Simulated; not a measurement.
# A low-energy model for TiSe2 (1T sheet): bands, U and J

Wanted: the parameters of a Hubbard-Kanamori model for TiSe2 (1T sheet).

Method: non-magnetic PBE, then constrained RPA, plane waves, PAW.

### Step 1. The starting structure

The cell holds 3 atoms: 1 Ti and 2 Se. Cell: a = 3.541 Å, b = 3.541 Å, c = 29.711 Å, α = 90.0°, β = 90.0°, γ = 120.0°. Vacuum lies along c.

The structure was relaxed with PBE. The structure was generated from a model, not taken from a measurement. The runs that relaxed it are not among those shown. The program's search for lower electronic states was switched off, so nothing shows that the state found is the lowest. The default PAW set here is soft_2. Its files were made with PBE. The Coulomb interaction is cut off across the vacuum.

### Step 2. PBE bands and orbital weights

This step: DFT, PBE, plane waves, PAW.

Input file input.yaml:

```yaml
crystal:
  lattice:
    - [0.0, 2.50360319, 2.50360319]
    - [2.50360319, -2.50360319, 0.0]
    - [17.15388013, 17.15388013, -17.15388013]
  atoms:
    - { symbol: Ti, position: [0.0, 0.0, 0.318997104] }
    - { symbol: Se, position: [0.3333333333, 0.6666666667, 0.3710382025] }
    - { symbol: Se, position: [0.6666666667, 0.3333333333, 0.2669560056] }
  periodic: [true, true, false]
kpoints:
  mp_grid: { grid: [12, 12, 1] }
  band_path:
    path:
      - [0.0, 0.0, 0.0]
      - [0.5, 0.0, 0.0]
      - [0.33333333, 0.33333333, 0.0]
      - [0.0, 0.0, 0.0]
    npoints: 10
hamiltonian:
  xc: pbe
scf:
  occupations: { method: gaussian, width: 0.08 }
  n_extra_bands: 19
  max_iter: 150
  lower_state_search: "off"
output:
  eigenvalues: true
  forces: true
  stress: true
  fatbands: true
  write_density: true
  write_potential: true
  elf: true
  volumetric_format: npy
```

Launch:

```
$ dft run input.yaml --threads 4 --pin off --max-ram 14745MiB --backend cpu --events-out ev --progress --plain --runs-dir out
```

Numbers of over 12 decimals in the logs are rounded to 6 here.

The log of the run:

```text
scf.n_extra_bands = 19 over 22 filled bands (N_el = 44.0): the run solves 41 bands
Engine: dft, aarch64-unknown-linux-gnu
Pseudopotentials: kind: paw
Pseudopotential: Ti, paw, valence charge 12, recommended cutoff 420 eV (normal), Ti.paw
Pseudopotential: Se, paw, valence charge 16, recommended cutoff 420 eV (normal), Se.paw
Functional definition: PBE
  parameter kappa = 0.804
  parameter beta = 0.066725
  exchange = pbe_x(kappa = kappa, mu = beta*pi^2/3)
  correlation = pbe_c(beta = beta)
Crystal: 3 atoms, lattice volume = 322.563 Å³
Basis set: ecut = 420 eV, 6261 PW (Γ), exchange–correlation on 48×48×400 points (8 copies of the dense FFT grid, shifted against one another)
Bands: 41, of which v1, the nominal top of the filled ones, is band 22 counted from 1 (21 counted from 0)
Symmetry: 12 space group operations
Space group: P-3m1 (ITA 164), of the structure as read, at distance tolerance 6.9e-5 Å
k-points: 19 of 144
Non-local potential: Ti, projectors of the file, l = 0: 3, l = 1: 2, l = 2: 3, l = 3: 1
Non-local potential: Se, projectors of the file, l = 0: 2, l = 1: 2, l = 2: 3, l = 3: 1
PAW form: soft (Blöchl's): semilocal exchange-correlation on the pseudo side does not see the compensation charge
PAW one-centre angular grid: Ti, 590 points (default); XC on 64 Gauss nodes
PAW one-centre angular grid: Se, 590 points (default); XC on 64 Gauss nodes
Initial density: superposition of atomic densities (neutral atoms: chi_scale 0, normalization atom), corrected by the library's trained network
Initial wavefunctions: pseudopotential atomic-orbital guess
Functional: x = pbe(κ = 0.804, μ = 0.219515), c = pbe(β = 0.066725)
SCF iter   1: F=—  HF=-13441.192883 eV  |F-HF|=—  |Δ(HF+E_count)|=         —  Δρ=1.06e-3  dr2=6.16e-3  ethr=1.77e-3  ⟨swp⟩=9.5  Hψ=4790  notcnv=0  defer=149
preconditioner: auto → LDOS  [metal: Δε(μ)=0.057 eV  Ē_g=12.041 eV  σ=0.080 eV  W_gap=0.34  n_scr=18 (ndim 8)  ℏωp=8.3 eV  f_vac=0.771  D(μ)=1.12/eV (n_scr^D=6)  β→1.0]
SCF iter   2: F=—  HF=-13441.190396 eV  |F-HF|=—  |Δ(HF+E_count)|=   2.49e-3  Δρ=1.07e-3  dr2=9.20e-3  ethr=1.40e-5  ⟨swp⟩=3.8  Hψ=1621  notcnv=0  defer=265
SCF iter   3: F=—  HF=-13441.189627 eV  |F-HF|=—  |Δ(HF+E_count)|=   7.69e-4  Δρ=2.40e-4  dr2=5.66e-4  ethr=1.40e-5  ⟨swp⟩=2.1  Hψ=652  notcnv=0  defer=265
SCF iter   4: F=—  HF=-13441.189580 eV  |F-HF|=—  |Δ(HF+E_count)|=   4.72e-5  Δρ=8.00e-5  dr2=2.72e-5  ethr=1.29e-6  ⟨swp⟩=3.0  Hψ=761  notcnv=0  defer=265
SCF iter   5: F=—  HF=-13441.189584 eV  |F-HF|=—  |Δ(HF+E_count)|=   4.87e-6  Δρ=1.51e-5  dr2=1.12e-6  ethr=6.18e-8  ⟨swp⟩=3.2  Hψ=821  notcnv=0  defer=265
iter 6 met the thresholds in force, and the SCF goes on: an eigenvalue changes by 14.51 meV, over its tolerance of 10.00 meV (output.eigenvalues, Limitations)
SCF iter   6: F=-13441.189586 eV  HF=-13441.189585 eV  |F-HF|=4.21e-7  |Δ(HF+E_count)|=   9.43e-7  Δρ=4.82e-6  dr2=6.19e-8  ethr=2.27e-10  ⟨swp⟩=26.3  Hψ=9028  notcnv=0
SCF iter   7: F=-13441.189586 eV  HF=-13441.189586 eV  |F-HF|=2.22e-8  |Δ(HF+E_count)|=   4.30e-7  Δρ=8.23e-7  dr2=1.70e-9  ethr=1.41e-10  ⟨swp⟩=15.7  Hψ=5680  notcnv=0
SCF 1 converged in 7 iterations: F = -13441.189586 eV  dr2 = 1.70e-9
  greatest PAW one-centre occupation: 1.000 electrons in one spin orbital (limit 2), on the Se atom at site 2 (counted from 0), in its partial waves of l = 2
NSCF: frozen V_eff on 31 k-points
WARN: The input density's exchange-correlation potential varies sharply where the density is thin. Do not read a vacuum level from v_tot or v_xc, or from such a field of the output density. On a cell that repeats whose density bears no net charge and no dipole along the vacuum's axis use v_es (v_loc + v_h of the components); under efield.dipole_correction with no amplitude use v_es + v_field, which holds any external [...]
SCF converged after 7 iterations
an eigenvalue changed by more than its tolerance at an iteration that met the thresholds in force, so the SCF went on 1 time: the last check found none over its tolerance
Free energy (F): -13441.189586 eV
Harris-Foulkes:  -13441.189586 eV  (|F-HF|=2.22e-8)
Internal energy: -13441.185740 eV  (E = F + TS)
E sigma→0 (E₀):  -13441.187663 eV
Entropy (-TS):   -0.003846 eV (-1.282 meV/atom)
Fermi energy:    -5.352998 eV
--- Per-component energies (eV) ---
  E_band       = -1578.259386
  E_kinetic    = 508.416740
  E_local      = -99465.945927  (includes V_loc(G=0)·N_el)
  E_nonlocal   = -1185.279271
  E_hartree    = 49307.085052
  E_xc         = -306.471991
  E_vxc        = -319.003997  (∫ρ·V_xc dr)
  E_paw        = -4868.794303  (= ΣΔE_a)
  E_vpaw       = 269.381183  (= ΣTr[D̂ρ^β])
  E_aug_tail   = -0.001093  (compensation charges beyond the density's cutoff)
  E_ewald      = 42569.805051
  E_smearing   = -0.003846  (= −TS)
  E_closure    = -0.000000  (closes the sum)
  Σ components = -13441.189586   (vs F -13441.189586, Δ=0.00e0)
--- Forces (eV/Å), atoms counted from 1 ---
  atom   1  Ti     0.00000000     0.00000000    -0.00000000
  atom   2  Se     0.00775867     0.00775867    -0.00775867
  atom   3  Se    -0.00775867    -0.00775867     0.00775867
  max |Σ_I F_I| component: 8.67e-19 eV/Å
--- 2D stress c σ (N/m, compression-positive) ---
        0.030914      -0.015457       0.015457
       -0.015457       0.030914       0.015457
        0.015457       0.015457       0.030914
  P = ½ c Tr σ = 0.0464 N/m
--- Band table (eV; the first three rows and the last of 19) ---
  k-point 0: bands = [... 18 lower, -7.5197, -6.7260, -4.8819, -4.8819, -4.8667, -4.8667, -4.5154, -1.8545 (-1.8545°), ... 15 higher]
  k-point 1: bands = [... 18 lower, -7.4999, -6.4840, -5.7286, -5.4015, -4.7457, -4.3864, -4.2323, -2.2378, ... 15 higher]
  k-point 2: bands = [... 18 lower, -7.4588, -6.9052, -6.2490, -5.8732, -4.8549, -4.0430, -3.9721, -2.7538, ... 15 higher]
  k-point 18: bands = [... 18 lower, -9.2395, -7.9782, -7.5836, -7.5836, -4.2210, -3.9041, -3.9041, -2.4450, ... 15 higher]
  ° read free of the cell's end (the report's vacuum.weakly_bound_levels)
```

The job ended after 12 s (4 threads of Arm Neoverse V1, shared host; peak memory 0.77 GiB).

Reading the cycles: dr2 is the Hartree energy of the density residual (eV), the measure of convergence; HF is the Harris–Foulkes estimate of the energy, which meets the free energy F at convergence.

Electronic bands along the path, in eV, zero at the Fermi level:

```
  point  band 19  band 20  band 21  band 22  band 23  band 24  band 25  band 26
      Γ    -2.17    -1.37     0.47     0.47     0.49     0.49     0.84     3.50
halfway    -2.68    -2.10    -1.01    -0.85     0.31     1.44     1.54     2.58
      M    -2.62    -2.28    -1.85    -1.05     0.00     1.35     1.72     3.37
halfway    -2.70    -2.52    -2.17    -1.94     0.71     1.43     1.60     2.78
      K    -3.89    -2.63    -2.23    -2.23     1.13     1.45     1.45     2.91
halfway    -2.94    -2.11    -1.75    -1.00     0.70     1.24     1.66     2.58
      Γ    -2.17    -1.37     0.47     0.47     0.49     0.49     0.84     3.50
```

Of the projections kept (Ti 3d, Se 4p), the largest for each band there; the rest of the weight can lie on other orbitals:

```
point     band 19     band 20     band 21     band 22     band 23     band 24     band 25     band 26
    Γ  Ti 3d 0.55  Se 4p 0.99  Ti 3d 0.98  Ti 3d 0.98  Se 4p 0.99  Se 4p 0.99  Ti 3d 0.79  Se 4p 0.55
    M  Se 4p 0.59  Se 4p 0.53  Se 4p 0.96  Se 4p 0.97  Ti 3d 0.84  Ti 3d 1.00  Ti 3d 0.89  Ti 3d 0.53
    K  Se 4p 0.76  Se 4p 0.97  Se 4p 0.69  Se 4p 0.69  Ti 3d 0.92  Ti 3d 0.81  Ti 3d 0.81  Ti 3d 0.60
    Γ  Ti 3d 0.55  Se 4p 0.99  Ti 3d 0.98  Ti 3d 0.98  Se 4p 0.99  Se 4p 0.99  Ti 3d 0.79  Se 4p 0.55
```

Valence density in the ca plane at fractional y = 0.333, with atoms of Se within 0.2 Å of it. It is the smooth field of the valence electrons, not physical close to the nuclei.

Ten steps, logarithmic in the rise over the least value, from '0' (0 e/Å³) to '9' (34 e/Å³), each cell a mean:
```
00000000000000000012221100000000000000000000
00000000000000000125652100000000000000000000
00000000000000000148983110000000000000000000
00000000000000000137873100000000000000000000
00000000000000000123432100000000000000000000
00000000000000000001111100111100000000000000
00000000000000000000000011111110000000000000
00000000000000000000000011112110000000000000
00000000000000000000111111111110000000000000
```
Columns run along c (16.0 Å, from fractional 0.02 to 0.56 of the cell), rows up along a (3.5 Å). Atoms in or near the plane, at fractional coordinates: Se at (0.27, 0.67).

Electrostatic potential energy in the ca plane at fractional y = 0.333, with atoms of Se within 0.2 Å of it. With pseudopotentials it is smooth inside the atoms' cores, unlike the true potential.

Ten even steps from '0' (-20 eV) to '9' (0 eV), each cell a mean:
```
99999999999999999852115667788889999999999999
99999999999999999610100578889999999999999999
99999999999999998402420488999999999999999999
99999999999999999501310588899999999999999999
99999999999999999730002677888899999999999999
99999999999999999975456666677789999999999999
99999999999999999998876534554578999999999999
99999999999999999999886433554468999999999999
99999999999999999988776545666678999999999999
```
Columns run along c (16.0 Å, from fractional 0.02 to 0.56 of the cell; values clipped at the 3rd and 97th percentile), rows up along a (3.5 Å). Atoms in or near the plane, at fractional coordinates: Se at (0.27, 0.67).

### Step 3. Constrained RPA: Ti t2g + anion p, bands v6 to c3, 6×6×1 mesh, medium accuracy

Constrained RPA screens the interaction with every transition except those inside the target bands, which a later many-body model would treat itself.

This step: constrained RPA on PBE, plane waves, PAW.

input.yaml, the sections that differ from step 2:

```yaml
kpoints:
  mp_grid: { grid: [12, 12, 1] }
output:
  crpa:
    kmesh: [6, 6, 1]
    target_bands: [v6, c3]
    projections:
      - { species: Ti, l: d, shell: 3, orbitals: [dxz, dyz, dxy] }
      - { species: Se, l: p, shell: 4 }
  local_orbitals:
    kmesh: [12, 12, 1]
    orbitals:
      - { species: Ti, l: d, shell: 3, orbitals: [dxz, dyz, dxy] }
      - { species: Se, l: p, shell: 4 }
    window: { bands: [v6, c3] }
    seedname: lo
# crystal, hamiltonian, scf: as in step 2
```

The log of the run:

```text
[...]
Crystal: 3 atoms, lattice volume = 322.563 Å³
Basis set: ecut = 420 eV, 6261 PW (Γ)
Bands: 41, of which v1, the nominal top of the filled ones, is band 22 counted from 1 (21 counted from 0)
Symmetry: 12 space group operations
[...]
k-points: 19 of 144
[...]
SCF iter   1: F=—  HF=-13441.192898 eV  |F-HF|=—  |Δ(HF+E_count)|=         —  Δρ=1.06e-3  dr2=6.17e-3  ethr=1.77e-3  ⟨swp⟩=9.5  Hψ=4790  notcnv=0  defer=149
[...]
SCF iter   6: F=-13441.189621 eV  HF=-13441.189621 eV  |F-HF|=2.48e-7  |Δ(HF+E_count)|=   1.06e-6  Δρ=4.81e-6  dr2=6.14e-8  ethr=2.27e-10  ⟨swp⟩=16.9  Hψ=6233  notcnv=0
SCF 1 converged in 6 iterations: F = -13441.189621 eV  dr2 = 6.14e-8
[...]
NSCF: frozen V_eff on 22 k-points
[...]
cRPA screening: q 1/36
cRPA screening: q 2/36
cRPA screening: q 6/36 (q-point 3)
cRPA screening: q 10/36 (q-point 4)
cRPA screening: q 12/36 (q-point 8)
cRPA screening: q 14/36 (q-point 9)
cRPA screening: q 18/36 (q-point 10)
cRPA screening: q 22/36 (q-point 11)
cRPA screening: q 26/36 (q-point 12)
cRPA screening: q 28/36 (q-point 15)
cRPA screening: q 30/36 (q-point 16)
cRPA screening: q 34/36 (q-point 17)
cRPA screening: q 36/36 (q-point 22)
SCF converged after 6 iterations
Free energy (F): -13441.189621 eV
[...]
Internal energy: -13441.185775 eV  (E = F + TS)
E sigma→0 (E₀):  -13441.187698 eV
Entropy (-TS):   -0.003846 eV (-1.282 meV/atom)
Fermi energy:    -5.352666 eV
[...]
--- Band table (eV; the first three rows and the last of 19) ---
  k-point 0: bands = [... 18 lower, -7.5194, -6.7256, -4.8816, -4.8816, -4.8663, -4.8663, -4.5151, -1.8541, ... 15 higher]
  k-point 1: bands = [... 18 lower, -7.4995, -6.4836, -5.7283, -5.4012, -4.7454, -4.3861, -4.2319, -2.2374, ... 15 higher]
  k-point 2: bands = [... 18 lower, -7.4585, -6.9048, -6.2487, -5.8728, -4.8546, -4.0427, -3.9718, -2.7534, ... 15 higher]
  k-point 18: bands = [... 18 lower, -9.2391, -7.9778, -7.5832, -7.5832, -4.2207, -3.9039, -3.9039, -2.4447, ... 15 higher]
  the weakly bound empty levels are not read free of the cell's end (no_gap_told)
--- cRPA (band scheme, projected local orbitals): target bands 17..25 (1-based), 9 Wannier function(s), 6×6×1 mesh, 50 bands' worth read of 55 solved, ecut_chi 136.0 eV, v(q+G=0) probe_charge, pair densities all_electron ---
  χ-basis size per q: N_G = 1146..1178
  window electrons = 12.0000, filled by tetrahedron_uncorrected; constrained ε̄⁻¹(q = 0, 0) head = 0.673844; min gauge Gram eig = 0.4145
  Kanamori averages over each shell's own Wannier functions (sites counted from 0, functions from 1):
  Each shell's averages of U are screened by what lies outside the whole window alone: parameters of one model of all the shells.
    Site 0, 3D, 3 of 5 d orbitals (Wannier functions 1, 2, 3; wannier90's mr 2, 3, 5):
      screened: U = 4.9569 eV, U' = 4.0293 eV, J = 0.4579 eV
      screened, to within: U = 1.3e-2 eV, U' = 1.3e-2 eV, J = 8.4e-4 eV
      bare: V = 15.9985 eV, V' = 14.8211 eV, J = 0.5785 eV
    Site 1, 4P, 3 of 3 p orbitals (Wannier functions 4, 5, 6; wannier90's mr 1, 2, 3):
      screened: U = 4.3958 eV, U' = 3.5153 eV, J = 0.3297 eV
      screened, to within: U = 1.1e-2 eV, U' = 1.1e-2 eV, J = 9.9e-4 eV
      bare: V = 10.7223 eV, V' = 9.2071 eV, J = 0.5226 eV
    Site 2, 4P, 3 of 3 p orbitals (Wannier functions 7, 8, 9; wannier90's mr 1, 2, 3):
      screened: U = 4.3958 eV, U' = 3.5153 eV, J = 0.3297 eV
      screened, to within: U = 1.1e-2 eV, U' = 1.1e-2 eV, J = 9.9e-4 eV
      bare: V = 10.7223 eV, V' = 9.2071 eV, J = 0.5226 eV
  Hermiticity witness max|P − P†| over intra, direct and exchange elements: 1.07e-14 eV (screened), 8.41e-17 eV (bare)
  Reality witness max|Im| over intra, direct and exchange elements: 4.66e-12 eV (screened), 1.13e-11 eV (bare)
```

It took 8.9 min on 4 threads; peak memory 2 GiB.

Numbers from this step:

```
U                                                 : 4.957 eV
U prime (inter-orbital)                           : 4.029 eV
J                                                 : 0.4579 eV
bare V                                            : 16.00 eV
bare J                                            : 0.5785 eV
stated bound on U                                 : 0.01229 eV
U over bare V                                     : 0.3098
electrons in the window                           : 12.00
head of the constrained inverse dielectric matrix : 0.6738
least eigenvalue of the projection's overlap      : 0.4145
target functions                                  : 9
bands in the sums                                 : 50
r.m.s. miss of the model bands                    : 7.49e-4 eV
width of the target bands                         : 6.716 eV
weight of the projected orbitals in the window    : 0.9563
```

On the Ti t2g shell, screening brings the on-site interaction from 16.0 eV down to U = 4.96 eV.

Kanamori averages over each shell's functions. Crpa shells, by row:

```
site  element  shell  orbitals  U (eV)  U' (eV)  J (eV)  bare V (eV)  bare V' (eV)  bare J (eV)  bound on U (eV)
   1       Ti     3D         3   4.957    4.029  0.4579           16         14.82       0.5785          0.01229
   2       Se     4P         3   4.396    3.515  0.3297        10.72         9.207       0.5226           0.0104
   3       Se     4P         3   4.396    3.515  0.3297        10.72         9.207       0.5226           0.0104
```

Projected local orbitals of the target window. The electronic bands at the labelled points (eV, zero at the Fermi level; # counts the bands kept):

```
  point     #3     #4     #5     #6    #7    #8    #9
      Γ  -2.17  -1.37   0.47   0.47  0.49  0.49  0.84
halfway  -2.68  -2.09  -1.01  -0.85  0.31  1.44  1.54
      M  -2.62  -2.28  -1.85  -1.05  0.00  1.35  1.72
halfway  -2.70  -2.52  -2.17  -1.94  0.71  1.43  1.60
      K  -3.89  -2.63  -2.23  -2.23  1.13  1.45  1.45
halfway  -2.94  -2.11  -1.75  -1.00  0.70  1.24  1.66
      Γ  -2.17  -1.37   0.47   0.47  0.49  0.49  0.84
```

The same for Kohn-Sham, solved directly:

```
point     #3     #4     #5     #6    #7    #8    #9
    Γ  -2.17  -1.37   0.47   0.47  0.49  0.49  0.84
    M  -2.62  -2.28  -1.85  -1.05  0.00  1.35  1.72
    K  -3.89  -2.63  -2.23  -2.23  1.13  1.45  1.45
    Γ  -2.17  -1.37   0.47   0.47  0.49  0.49  0.84
```

The first set of electronic bands as a text plot (rows in eV):

```
    1.6 |       *****************************************
    1.3 |   ************************    *  ******************
    1.0 | ****                       *************         *****
    0.7 |***                       **             ***************
    0.5 |*  ******              ***                             *
    0.2 | **      ********    **                             ***
   -0.1 | ****            ****                               ***
   -0.4 |     **                                           **
   -0.7 |   **  **                                       ****
   -0.9 |   ******************                      *********
   -1.2 | **  **    **        *                   **  ***    ***
   -1.5 |*            **       *               ***       **     *
   -1.8 |               ***********          **     **
   -2.1 |***************          ******   **     ***************
   -2.3 | **            *********** ****************  ***    ***
   -2.6 |   **    **      ************************         **
   -2.9 |     **      ****          *          *******   **
   -3.2 |       **  **               *       **
   -3.5 |         ****                **   **         ***
   -3.7 |         **  **                *         *******
   -4.0 |       **  **  **************************       **
   -4.3 | ******      **             ***   ****            *****
   -4.6 |*              **         **                           *
   -4.9 |                 *********
         Γ                   M           K                      Γ
```

Onsite levels, by row:

```
orbital  level less Fermi level (eV)
Ti1 dxz                       0.4437
Ti1 dyz                       0.4437
Ti1 dxy                       0.4437
 Se2 pz                        -2.26
 Se2 px                        -2.26
 Se2 py                        -2.26
 Se3 pz                        -2.26
 Se3 px                        -2.26
 Se3 py                        -2.26
```

Largest distinct elements between sites. Hoppings, by row:

```
   from       to     cell  distance (Å)   t (eV)
 Se3 py  Ti1 dyz    0 0 0         2.563  -0.7577
 Se3 py   Se2 py   1 -1 0         5.126   0.5667
Ti1 dxz  Ti1 dxz    1 1 0         3.541  -0.3599
 Se2 py   Se3 py   -1 0 0         3.707   0.3053
 Se2 pz   Se2 px  -1 -1 0         3.541   0.2888
 Se3 px   Se3 px  -1 -1 0         3.541   0.2852
 Se3 pz   Se3 px  -1 -1 0         3.541   0.2157
Ti1 dyz  Ti1 dyz  -1 -1 0         3.541   0.1003
 Se3 pz   Se2 py   0 -1 0         3.707  -0.0991
 Se2 px  Ti1 dyz    1 0 0         4.371   0.0898
 Se3 py   Se3 py  -1 -1 0         3.541  -0.0879
Ti1 dxy  Ti1 dyz  -1 -1 0         3.541   0.0861
```

(Part 1 of 2 ends here.)

[Paths, hosts, dates, memory and timing lines, banners, echoed tables and standing remarks are left out of the program output.]

[Logs are printed without paths, hosts, clocks, repeated set-up lines and the standing remarks that a program may print on its own settings, such as how far it seeks lower states.]

[Runs of the session that timed out or met a known fault of the program may be left out.]

[Hosts, paths, dates, database ids (printed as entryN), source tags and the programs' standing remarks are cut or masked in the printed files.]
